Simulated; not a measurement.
## λ, α²F and ρ(T) of LaSbTe (P4/nmm)

Aim: how strongly do electrons couple to phonons in LaSbTe (P4/nmm), and what resistivity does that give?

Calculated with an electronic-structure code; DFT PBEsol, scalar-relativistic, plane waves, PAW.

## Step 1: The starting structure

It takes space group P4/nmm (No. 129, tetragonal). The conventional cell has a = 4.410 Å, b = 4.410 Å, c = 9.740 Å, α = 90.00°, β = 90.00°, γ = 90.00°. La has 5 Te at 3.25 to 3.41 Å and 4 Sb at 3.49 Å nearest. Sb has 4 Sb at 3.12 Å and 4 La at 3.49 Å nearest. Te has 5 La at 3.25 to 3.41 Å nearest. Farther neighbours and most contacts between anions are not listed.

## Step 2: Relaxing cell and atoms

Lattice constant and positions set the bands and the force constants, so the cell is relaxed first.

Contents of input.yaml:

```yaml
crystal:
  lattice:
    - [4.40986852, 0.0, 0.0]
    - [0.0, 4.40986852, 0.0]
    - [0.0, 0.0, 9.73997718]
  atoms:
    - { symbol: La, position: [0.0, 0.5, 0.72232082] }
    - { symbol: La, position: [0.5, 0.0, 0.27767918] }
    - { symbol: Sb, position: [0.0, 0.0, 0.0] }
    - { symbol: Sb, position: [0.5, 0.5, 0.0] }
    - { symbol: Te, position: [0.0, 0.5, 0.37253338] }
    - { symbol: Te, position: [0.5, 0.0, 0.62746662] }
kpoints:
  mp_grid: { grid: [6, 6, 4] }
hamiltonian:
  xc: pbesol
scf:
  occupations: { method: gaussian, width: 0.1 }
output:
  forces: true
  stress: true
  eigenvalues: true
relax:
  adjacent_minimum: "off"
  f_tol: 0.005
  max_steps: 80
  cell: { stress_tol: 0.05 }
```

Started as:

```
dft run input.yaml --threads 16 --pin off --max-ram 61440MiB --backend cuda --events-out ev --progress --plain --runs-dir out
```

Numbers of over 12 decimals in the logs are rounded to 6 here.

The log of the run:

```text
Engine: dft, aarch64-unknown-linux-gnu
Pseudopotentials: kind: paw
Pseudopotential: La, paw, valence charge 11, recommended cutoff 420 eV (normal), La.paw
Pseudopotential: Sb, paw, valence charge 15, recommended cutoff 420 eV (normal), Sb.paw
Pseudopotential: Te, paw, valence charge 16, recommended cutoff 420 eV (normal), Te.paw
Functional definition: PBEsol
  exchange = pbesol_x
  correlation = pbesol_c
[...]
Crystal: 6 atoms, lattice volume = 189.413 Å³
Basis set: ecut = 420 eV, 3729 PW (Γ), exchange–correlation on 60×60×144 points (8 copies of the dense FFT grid, shifted against one another)
Bands: 51, of which v1, the nominal top of the filled ones, is band 42 counted from 1 (41 counted from 0)
Symmetry: 16 space group operations
Space group: P4/nmm (ITA 129), of the structure as read, at distance tolerance 5.7e-5 Å
k-points: 30 of 144
Non-local potential: La, projectors of the file, l = 0: 3, l = 1: 2, l = 2: 2, l = 3: 3
Non-local potential: Sb, projectors of the file, l = 0: 2, l = 1: 2, l = 2: 2, l = 3: 2
Non-local potential: Te, projectors of the file, l = 0: 2, l = 1: 2, l = 2: 2, l = 3: 2
PAW form: soft (Blöchl's): semilocal exchange-correlation on the pseudo side does not see the compensation charge
PAW frozen core: La, regenerated for the run's functional, and the local potential with it (the file was generated under x = pbe(κ = 0.804, μ = 0.219515), c = pbe(β = 0.066725))
PAW frozen core: Sb, regenerated for the run's functional, and the local potential with it (the file was generated under x = pbe(κ = 0.804, μ = 0.219515), c = pbe(β = 0.066725))
PAW frozen core: Te, regenerated for the run's functional, and the local potential with it (the file was generated under x = pbe(κ = 0.804, μ = 0.219515), c = pbe(β = 0.066725))
PAW one-centre angular grid: La, 590 points (default); XC on 64 Gauss nodes
PAW one-centre angular grid: Sb, 590 points (default); XC on 64 Gauss nodes
PAW one-centre angular grid: Te, 590 points (default); XC on 64 Gauss nodes
Initial density: superposition of atomic densities (neutral atoms: chi_scale 0, normalization atom), corrected by the library's trained network
Initial wavefunctions: pseudopotential atomic-orbital guess
[...]
Functional: x = pbesol(κ = 0.804, μ = 0.123457), c = pbesol(β = 0.046)
SCF iter   1: F=—  HF=-38949.489698 eV  |F-HF|=—  |Δ(HF+E_count)|=         —  Δρ=4.12e-3  dr2=8.83e-2  ethr=1.77e-3  ⟨swp⟩=7.0  Hψ=6072  notcnv=0
preconditioner: auto → Kerker (q_TF=auto, 2.383 Å⁻¹)  [metal: Δε(μ)=0.022 eV  Ē_g=9.701 eV  σ=0.100 eV  W_gap=0.13  n_scr=38 (ndim 8)  ℏωp=17.1 eV  f_vac=0.000  D(μ)=0.76/eV (n_scr^D=2)]
SCF iter   2: F=—  HF=-38949.480566 eV  |F-HF|=—  |Δ(HF+E_count)|=   9.13e-3  Δρ=2.55e-3  dr2=4.95e-2  ethr=1.05e-4  ⟨swp⟩=2.2  Hψ=2145  notcnv=0
[...]
SCF iter   8: F=-38949.474825 eV  HF=-38949.474826 eV  |F-HF|=2.50e-8  |Δ(HF+E_count)|=   1.27e-8  Δρ=5.43e-6  dr2=6.35e-8  ethr=1.19e-10  ⟨swp⟩=10.8  Hψ=10835  notcnv=0
SCF 1 converged in 8 iterations: F = -38949.474825 eV  dr2 = 6.35e-8
  greatest PAW one-centre occupation: 0.998 electrons in one spin orbital (limit 2), on the Te atom at site 4 (counted from 0), in its partial waves of l = 2
relax step   1: F+E_penalty+E_count = -38949.47482549 eV  Δ(F+E_penalty+E_count) = +0.000e0 eV  max|allowed force component| = 1.007e-2 eV/Å  Δτ_max = 0.0000 Å  P = -2.738 GPa  Ω = 189.413 Å³  (8 SCF iters, dr2 threshold 1.00e-7 eV, accepted)
[...]
Crystal: 6 atoms, lattice volume = 174.359 Å³
Basis set: ecut = 420 eV, 3399 PW (Γ), exchange–correlation on 60×60×144 points (8 copies of the dense FFT grid, shifted against one another)
[...]
iter 1 solved again at ethr=1.70e-4 eV; its pass at ethr=3.10e-3 eV (dr2=1.43e-1 eV) is discarded
SCF iter   1: F=—  HF=-38949.564818 eV  |F-HF|=—  |Δ(HF+E_count)|=         —  Δρ=4.77e-3  dr2=1.57e-1  ethr=1.70e-4  ⟨swp⟩=2.0  Hψ=8666  notcnv=0
preconditioner: auto → Resta (q_TF=auto, 2.416 Å⁻¹)  ε∞=4.3  [insulator: Δε(μ)=0.120 eV  Ē_g=9.814 eV  σ=0.100 eV  W_gap=0.60  n_scr=38 (ndim 8)  ℏωp=17.8 eV  f_vac=0.000  D(μ)=0.87/eV (n_scr^D=2)  ε∞_Penn≈4.3]
[...]
SCF 2 converged in 6 iterations: F = -38949.520298 eV  dr2 = 4.12e-7
[...]
SCF 3 converged in 6 iterations: F = -38949.561270 eV  dr2 = 1.58e-7
[...]
SCF 4 converged in 5 iterations: F = -38949.561811 eV  dr2 = 2.42e-8
[...]
SCF 5 converged in 5 iterations: F = -38949.561871 eV  dr2 = 2.55e-9
[...]
SCF 6 converged in 5 iterations: F = -38949.560617 eV  dr2 = 3.20e-11
[...]
SCF converged after 5 iterations
Free energy (F): -38949.560617 eV
Harris-Foulkes:  -38949.560617 eV  (|F-HF|=2.18e-11)
Internal energy: -38949.556302 eV  (E = F + TS)
E sigma→0 (E₀):  -38949.558460 eV
Entropy (-TS):   -0.004314 eV (-0.719 meV/atom)
Fermi energy:    10.976494 eV
--- Per-component energies (eV) ---
  E_band       = -811.859275
  E_kinetic    = 1164.540669
  E_local      = -6119.920974  (includes V_loc(G=0)·N_el)
  E_nonlocal   = 310.006189
  E_hartree    = 3209.274610
  E_xc         = -801.484853
  E_vxc        = -700.310343  (∫ρ·V_xc dr)
  E_paw        = -28829.999930  (= ΣΔE_a)
  E_vpaw       = -1884.723645  (= ΣTr[D̂ρ^β])
  E_aug_tail   = -0.000386  (compensation charges beyond the density's cutoff)
  E_ewald      = -7883.723990
  E_core_change = 1.752363  (= ΣΔE_core)
  E_smearing   = -0.004314  (= −TS)
  E_closure    = 0.000000  (closes the sum)
  Σ components = -38949.560617   (vs F -38949.560617, Δ=0.00e0)
--- Forces (eV/Å), atoms counted from 1 ---
  atom   1  La     0.00000000     0.00000000    -0.00053291
  atom   2  La     0.00000000     0.00000000     0.00053291
  atom   3  Sb     0.00000000     0.00000000     0.00000000
  atom   4  Sb     0.00000000     0.00000000    -0.00000000
  atom   5  Te     0.00000000     0.00000000     0.00052772
  atom   6  Te     0.00000000     0.00000000    -0.00052772
  max |Σ_I F_I| component: 1.73e-18 eV/Å
--- Stress (GPa, compression-positive) ---
        0.010840       0.000000       0.000000
        0.000000       0.010840       0.000000
        0.000000       0.000000       0.001235
  P = ⅓ Tr σ = 0.0076 GPa (0.076 kbar)
--- Band table (eV; the first three rows and the last of 30) ---
  k-point 0: bands = [... 38 lower, 10.0865, 10.4528, 10.4528, 11.0732, 11.1597, 12.6255, 12.8537, 13.0374, ... 5 higher]
  k-point 1: bands = [... 38 lower, 10.0145, 10.4654, 10.4654, 10.4965, 11.3626, 12.6906, 12.7466, 13.0426, ... 5 higher]
  k-point 2: bands = [... 38 lower, 9.7422, 9.9551, 10.4778, 10.4778, 11.6076, 12.4761, 12.9312, 13.0412, ... 5 higher]
  k-point 29: bands = [... 38 lower, 9.3916, 9.3916, 9.6595, 9.6595, 12.9748, 12.9748, 13.0674, 13.0674, ... 5 higher]
--- Relaxed structure (5 steps of the walk, 5 accepted, 1 SCFs on fresh bases) ---
  F+E_penalty+E_count = -38949.56061664 eV   max|allowed force component| = 5.329e-4 eV/Å   (the final SCF, on the basis selected at the relaxed cell)
  cell:  # Å, volume = 180.0570 Å³
    - [4.357954, 0.0, 0.0]
    - [0, 4.357954, 0.0]
    - [0.0, 0.0, 9.480794]
  atoms:
    - { symbol: La, position: [0, 0.5, 0.722320] }
    - { symbol: La, position: [0.5, 0, 0.277680] }
    - { symbol: Sb, position: [0, 0, 0] }
    - { symbol: Sb, position: [0.5, 0.5, 0] }
    - { symbol: Te, position: [0, 0.5, 0.371737] }
    - { symbol: Te, position: [0.5, 0, 0.628263] }
```

Elapsed: 6 s, on 1 × NVIDIA GB200 with 16 threads of Arm Neoverse V2, shared host; peak memory 1.2 GiB; 12 s of CPU time.

The steps of the relaxation:

```
step  energy less that of the first step (eV)  largest force component (eV/Å)  pressure (GPa)  volume (Å³)
   1                                   0.0000                          0.0101           -2.74       189.41
   2                                  -0.0455                          0.1428            2.22       174.36
   3                                  -0.0864                          0.0162           -0.15       180.59
   4                                  -0.0870                          0.0089           -0.01       180.14
   5                                  -0.0870                          0.0005            0.01       180.06
   6                                  -0.0858                          0.0005            0.01       180.06
```

The log counts 1 steps on a newly chosen plane-wave basis, not all of them marked here; energy and pressure can jump at such steps.

The run keeps the 16 symmetry operations that it works with, so distortions that break them were not tested.

```
conventional cell, symmetrised  before  after  change
                         a (Å)   4.410  4.358  -1.2 %
                         b (Å)   4.410  4.358  -1.2 %
                         c (Å)   9.740  9.481  -2.7 %
              volume (Å³/atom)   31.57  30.01  -4.9 %
```

The relaxed structure:

```xyz
6
Lattice="4.3580 0.0000 0.0000 0.0000 4.3580 0.0000 0.0000 0.0000 9.4808" Properties=species:S:1:pos:R:3 pbc="T T T"
La    0.0000    2.1790    6.8482
La    2.1790    0.0000    2.6326
Sb    0.0000    0.0000    0.0000
Sb    2.1790    2.1790    0.0000
Te    0.0000    2.1790    3.5244
Te    2.1790    0.0000    5.9564
```

Numbers from this step:

```
pressure          : 0.007638 GPa
volume per atom   : 30.01 Å³/atom
metallic on mesh  : yes
gap on the k-mesh : 0 eV
```

The largest force is now 5.3e-4 eV/Å and the largest stress component 0.011 GPa.

## Step 3: Relaxing tightly for phonons

Phonons are second derivatives about the minimum, so the remaining forces must be small: the thresholds are tightened.

Contents of input.yaml:

```yaml
crystal:
  lattice:
    - [4.3579536557, 0.0, 0.0]
    - [0.0, 4.3579536557, 0.0]
    - [0.0, 0.0, 9.4807941289]
  atoms:
    - { symbol: La, position: [0.0, 0.5, 0.722319822] }
    - { symbol: La, position: [0.5, 0.0, 0.277680178] }
    - { symbol: Sb, position: [0.0, 0.0, 0.0] }
    - { symbol: Sb, position: [0.5, 0.5, 0.0] }
    - { symbol: Te, position: [0.0, 0.5, 0.3717367569] }
    - { symbol: Te, position: [0.5, 0.0, 0.6282632431] }
kpoints:
  mp_grid: { grid: [6, 6, 3] }
hamiltonian:
  xc: pbesol
scf:
  occupations: { method: methfessel_paxton, width: 0.2 }
output:
  forces: true
  stress: true
  eigenvalues: true
relax:
  adjacent_minimum: "off"
  f_tol: 0.001
  max_steps: 60
  cell: { stress_tol: 0.01 }
```

The log of the run:

```text
[the first part of the log is left out]
  E_closure    = -0.000000  (closes the sum)
  Σ components = -38949.561753   (vs F -38949.561753, Δ=0.00e0)
--- Forces (eV/Å), atoms counted from 1 ---
  atom   1  La     0.00000000     0.00000000    -0.00039110
  atom   2  La     0.00000000     0.00000000     0.00039110
  atom   3  Sb     0.00000000     0.00000000     0.00000000
  atom   4  Sb     0.00000000     0.00000000    -0.00000000
  atom   5  Te     0.00000000     0.00000000     0.00084104
[...]
P = ⅓ Tr σ = -0.0009 GPa (-0.009 kbar)
--- Band table (eV; the first three rows and the last of 20) ---
[...]
--- Relaxed structure (3 steps of the walk, 3 accepted, 1 SCFs on fresh bases) ---
[...]
cell:  # Å, volume = 180.0396 Å³
    - [4.359523, 0, 0.0]
    - [0, 4.359523, 0.0]
    - [0.0, 0.0, 9.473055]
  atoms:
    - { symbol: La, position: [0, 0.5, 0.722403] }
    - { symbol: La, position: [0.5, 0, 0.277597] }
    - { symbol: Sb, position: [0, 0, 0] }
    - { symbol: Sb, position: [0.5, 0.5, 0] }
    - { symbol: Te, position: [0, 0.5, 0.371547] }
    - { symbol: Te, position: [0.5, 0, 0.628453] }
```

The job ended after 3.8 s (1 × NVIDIA GB200 with 16 threads; peak memory 1.2 GiB).

Little changed from the start: no atom moved by 0.005 Å and no cell edge by 0.1 %.

This step gave:

| Quantity | Value |
| --- | --- |
| pressure | -8.99e-4 GPa |

The largest force is now 8.4e-4 eV/Å and the largest stress component 0.0047 GPa, small enough for phonons.

## Step 4: Electron–phonon run: q 2×2×1, k 6×6×3, scattering 12×12×8

Phonons, couplings and the Boltzmann equation in one run.

Contents of input.yaml:

```yaml
crystal:
  lattice:
    - [4.3595228139, 0.0, 0.0]
    - [0.0, 4.3595228139, 0.0]
    - [0.0, 0.0, 9.4730547337]
  atoms:
    - { symbol: La, position: [0.0, 0.5, 0.7224033801] }
    - { symbol: La, position: [0.5, 0.0, 0.2775966199] }
    - { symbol: Sb, position: [0.0, 0.0, 0.0] }
    - { symbol: Sb, position: [0.5, 0.5, 0.0] }
    - { symbol: Te, position: [0.0, 0.5, 0.371547031] }
    - { symbol: Te, position: [0.5, 0.0, 0.628452969] }
kpoints:
  mp_grid: { grid: [6, 6, 3] }
hamiltonian:
  xc: pbesol
scf:
  occupations: { method: methfessel_paxton, width: 0.2 }
output:
  eigenvalues: true
phonons:
  method: dfpt
  qmesh: [2, 2, 1]
  temperatures: { t_max: 1000, t_step: 50 }
  qpath:
    path:
      - [[0.0, 0.0, 0.0], [0.0, 0.5, 0.0], [0.5, 0.5, 0.0], [0.0, 0.0, 0.0], [0.0, 0.0, 0.5], [0.0, 0.5, 0.5], [0.5, 0.5, 0.5], [0.0, 0.0, 0.5]]
      - [[0.0, 0.5, 0.0], [0.0, 0.5, 0.5]]
    npoints: 6
  electrical_resistivity:
    mesh: [12, 12, 8]
    temperatures: [20.0, 50.0, 80.0, 100.0, 150.0, 200.0, 273.0, 300.0, 400.0, 500.0, 600.0, 800.0]
  superconductivity: { mesh: [12, 12, 8] }
```

The log of the run:

```text
[...]
Crystal: 6 atoms, lattice volume = 180.040 Å³
Basis set: ecut = 420 eV, 3527 PW (Γ), exchange–correlation on 60×60×128 points (8 copies of the dense FFT grid, shifted against one another)
Bands: 51, of which v1, the nominal top of the filled ones, is band 42 counted from 1 (41 counted from 0)
Symmetry: 16 space group operations
k-points: 20 of 108
[...]
SCF iter   1: F=—  HF=-38949.568812 eV  |F-HF|=—  |Δ(HF+E_count)|=         —  Δρ=4.25e-3  dr2=7.20e-2  ethr=1.77e-3  ⟨swp⟩=6.8  Hψ=4290  notcnv=0
[...]
SCF iter   3: F=—  HF=-38949.561837 eV  |F-HF|=—  |Δ(HF+E_count)|=   3.98e-3  S|Δr|=    0.00e0  Δρ=6.89e-4  dr2=8.27e-4  ethr=4.72e-5  ⟨swp⟩=2.1  Hψ=1447  notcnv=0
[...]
SCF iter  11: F=-38949.561753 eV  HF=-38949.561753 eV  |F-HF|=7.28e-12  |Δ(HF+E_count)|=  7.28e-12  S|Δr|=    0.00e0  Δρ=1.80e-8  dr2=6.37e-13  ethr=1.00e-12  ⟨swp⟩=6.4  Hψ=4271  notcnv=0
SCF 1 converged in 11 iterations: F = -38949.561753 eV  dr2 = 6.37e-13
[...]
phonons: the bands overlap, so this run is a metal and interpolates without the dipole-dipole term. If the crystal is really an insulator or semiconductor, its LO-TO splitting is missing
[...]
NSCF: frozen V_eff on 20 k-points, pencils in batches of 32, up to order 204
[...]
NSCF: frozen V_eff on 20 k-points
[...]
SCF 2 converged in 11 iterations: F = -38949.561753 eV  dr2 = 5.87e-13
[...]
SCF converged after 11 iterations
[...]
mean free path at 50 K (of a tensor a third of its trace): 156 nm by what each carries, 129 by the Fermi surface alone
  Hall coefficient in a weak field at 50 K (a third of the trace): 1.792e-10 m³/C (how far it moves between the two finest meshes is not known); by each state's relaxation time: 1.259e-10 m³/C; by a constant relaxation time: -1.508e-10 m³/C
[...]
the resistivity times a path that all electrons share, by the Fermi surface of the deck's mesh alone (a third of the trace): 3.964e-15 Ω·m²
  not converged in the mesh (λ; λ_tr; the resistivity at 20 K by 51.86 %; the resistivity at 50 K by 33.31 %; the resistivity at 80 K by 30.42 %; the resistivity at 100 K by 29.66 %; the resistivity at 150 K by 28.47 %; the resistivity at 200 K by 27.43 %; the resistivity at 273 K by 25.91 %; the resistivity at 300 K by 25.33 %; the resistivity at 400 K by 23.19 %; the resistivity at 500 K by 21.17 %; the resistivity [...]
  vibrations of 4 cells: unjudged by the run; compare a larger repeat
  the changes of the potential over all sites missed a rigid shift's by 0.00 % (the site terms' by 0.03 %)
--- Superconductivity: potentials and phonons of a 2×2×1 supercell ---
           mesh         λ    ħω_log (meV)  μ* declared at (meV)
        12×12×8    0.2617          10.987               11.974
          6×6×4    0.1815          11.131               12.131
  λ by the species' shares of the modes' patterns: La 0.0615, Sb 0.1272, Te 0.0730
  with the Fermi level up to 18.4 meV (the hardest mode) off, states and modes as they are: density of states 0.6533 to 0.6650 /eV of one spin and cell, λ 0.2528 to 0.2745
  transition temperature on the deck's mesh (K), isotropic and anisotropic, restricted to the Fermi surface (FSR) and over the full bandwidth (FBW), and the last with the density of states resolved in a narrower window:
        μ*   McMillan   Allen–Dynes      iso. FSR      iso. FBW    aniso. FSR    aniso. FBW  narrow window
      0.08      0.045         0.045    none_found    none_found         0.454         0.455          0.455
      0.10      0.013         0.013    none_found    none_found         0.338         0.338          0.338
      0.12      0.002         0.002    none_found    none_found         0.255         0.255          0.255
      0.13      0.001         0.001    none_found    none_found         0.223         0.223          0.223
      0.14      0.000         0.000    none_found    none_found         0.196         0.196          0.196
      0.16      0.000         0.000    none_found    none_found         0.154         0.154          0.154
      0.20      0.000         0.000    none_found    none_found         0.102         0.101          0.101
  none_found: no transition down to 0.1 K
  isotope coefficients −∂ln Tc/∂ln M under μ* = 0.13, the force constants as they are, of the isotropic transitions restricted to the Fermi surface and over the full bandwidth: La - and -, Sb - and -, Te - and -
  gaps at the Fermi level over the full bandwidth under μ* = 0.1, 0.085 K: -0.006 to 0.070 meV
[...]
not converged in the mesh (λ, the transition temperature): between neighbouring meshes, the two finest first, λ moves by 30.65 % and the anisotropic transition temperature over the full bandwidth at μ* = 0.13 by (not known); converged means that the two finest part by at most 2.00 % and 5.00 %
  vibrations of 4 cells: unjudged by the run; compare a larger repeat
[...]
```

Wall time 53 s (1 × NVIDIA GB200 with 16 threads); peak memory 5.5 GiB; 7.1 min of CPU time.

This step gave:

```yaml
zero_point_energy: 0.1147 eV/cell
share_of_imaginary_modes_in_the_plain_interpolation_between_solved_wavevectors: 0
highest_frequency_solved_or_plainly_interpolated: 148.8 cm⁻¹
debye_temperature_second_moment: 198 K
resistivity_at_300_k: 35.64 μΩ cm, mean of the axes
coupling_constant_lambda: 0.2617
density_of_states_at_the_fermi_level: 0.66 states/eV a spin and cell
log_mean_phonon_energy_omega_log: 10.99 meV
transport_coupling_constant_lambda_tr: 0.471, 0.471, 0.1835 (xx, yy, zz)
drude_plasma_energy: 4.848, 4.848, 1.811 eV (xx, yy, zz)
resistivity_times_mean_free_path: 24.65, 24.65, 69.64 × 10⁻¹⁶ Ω m² (xx, yy, zz)
second_moment_phonon_energy_omega: 11.97 meV
```

(Continued in part 2 of 3.)

[Logs are printed without paths, hosts, clocks, repeated set-up lines and the standing remarks that a program may print on its own settings, such as how far it seeks lower states.]

[Hosts, paths, dates, database ids (printed as entryN), source tags and the programs' standing remarks are cut or masked in the printed files.]
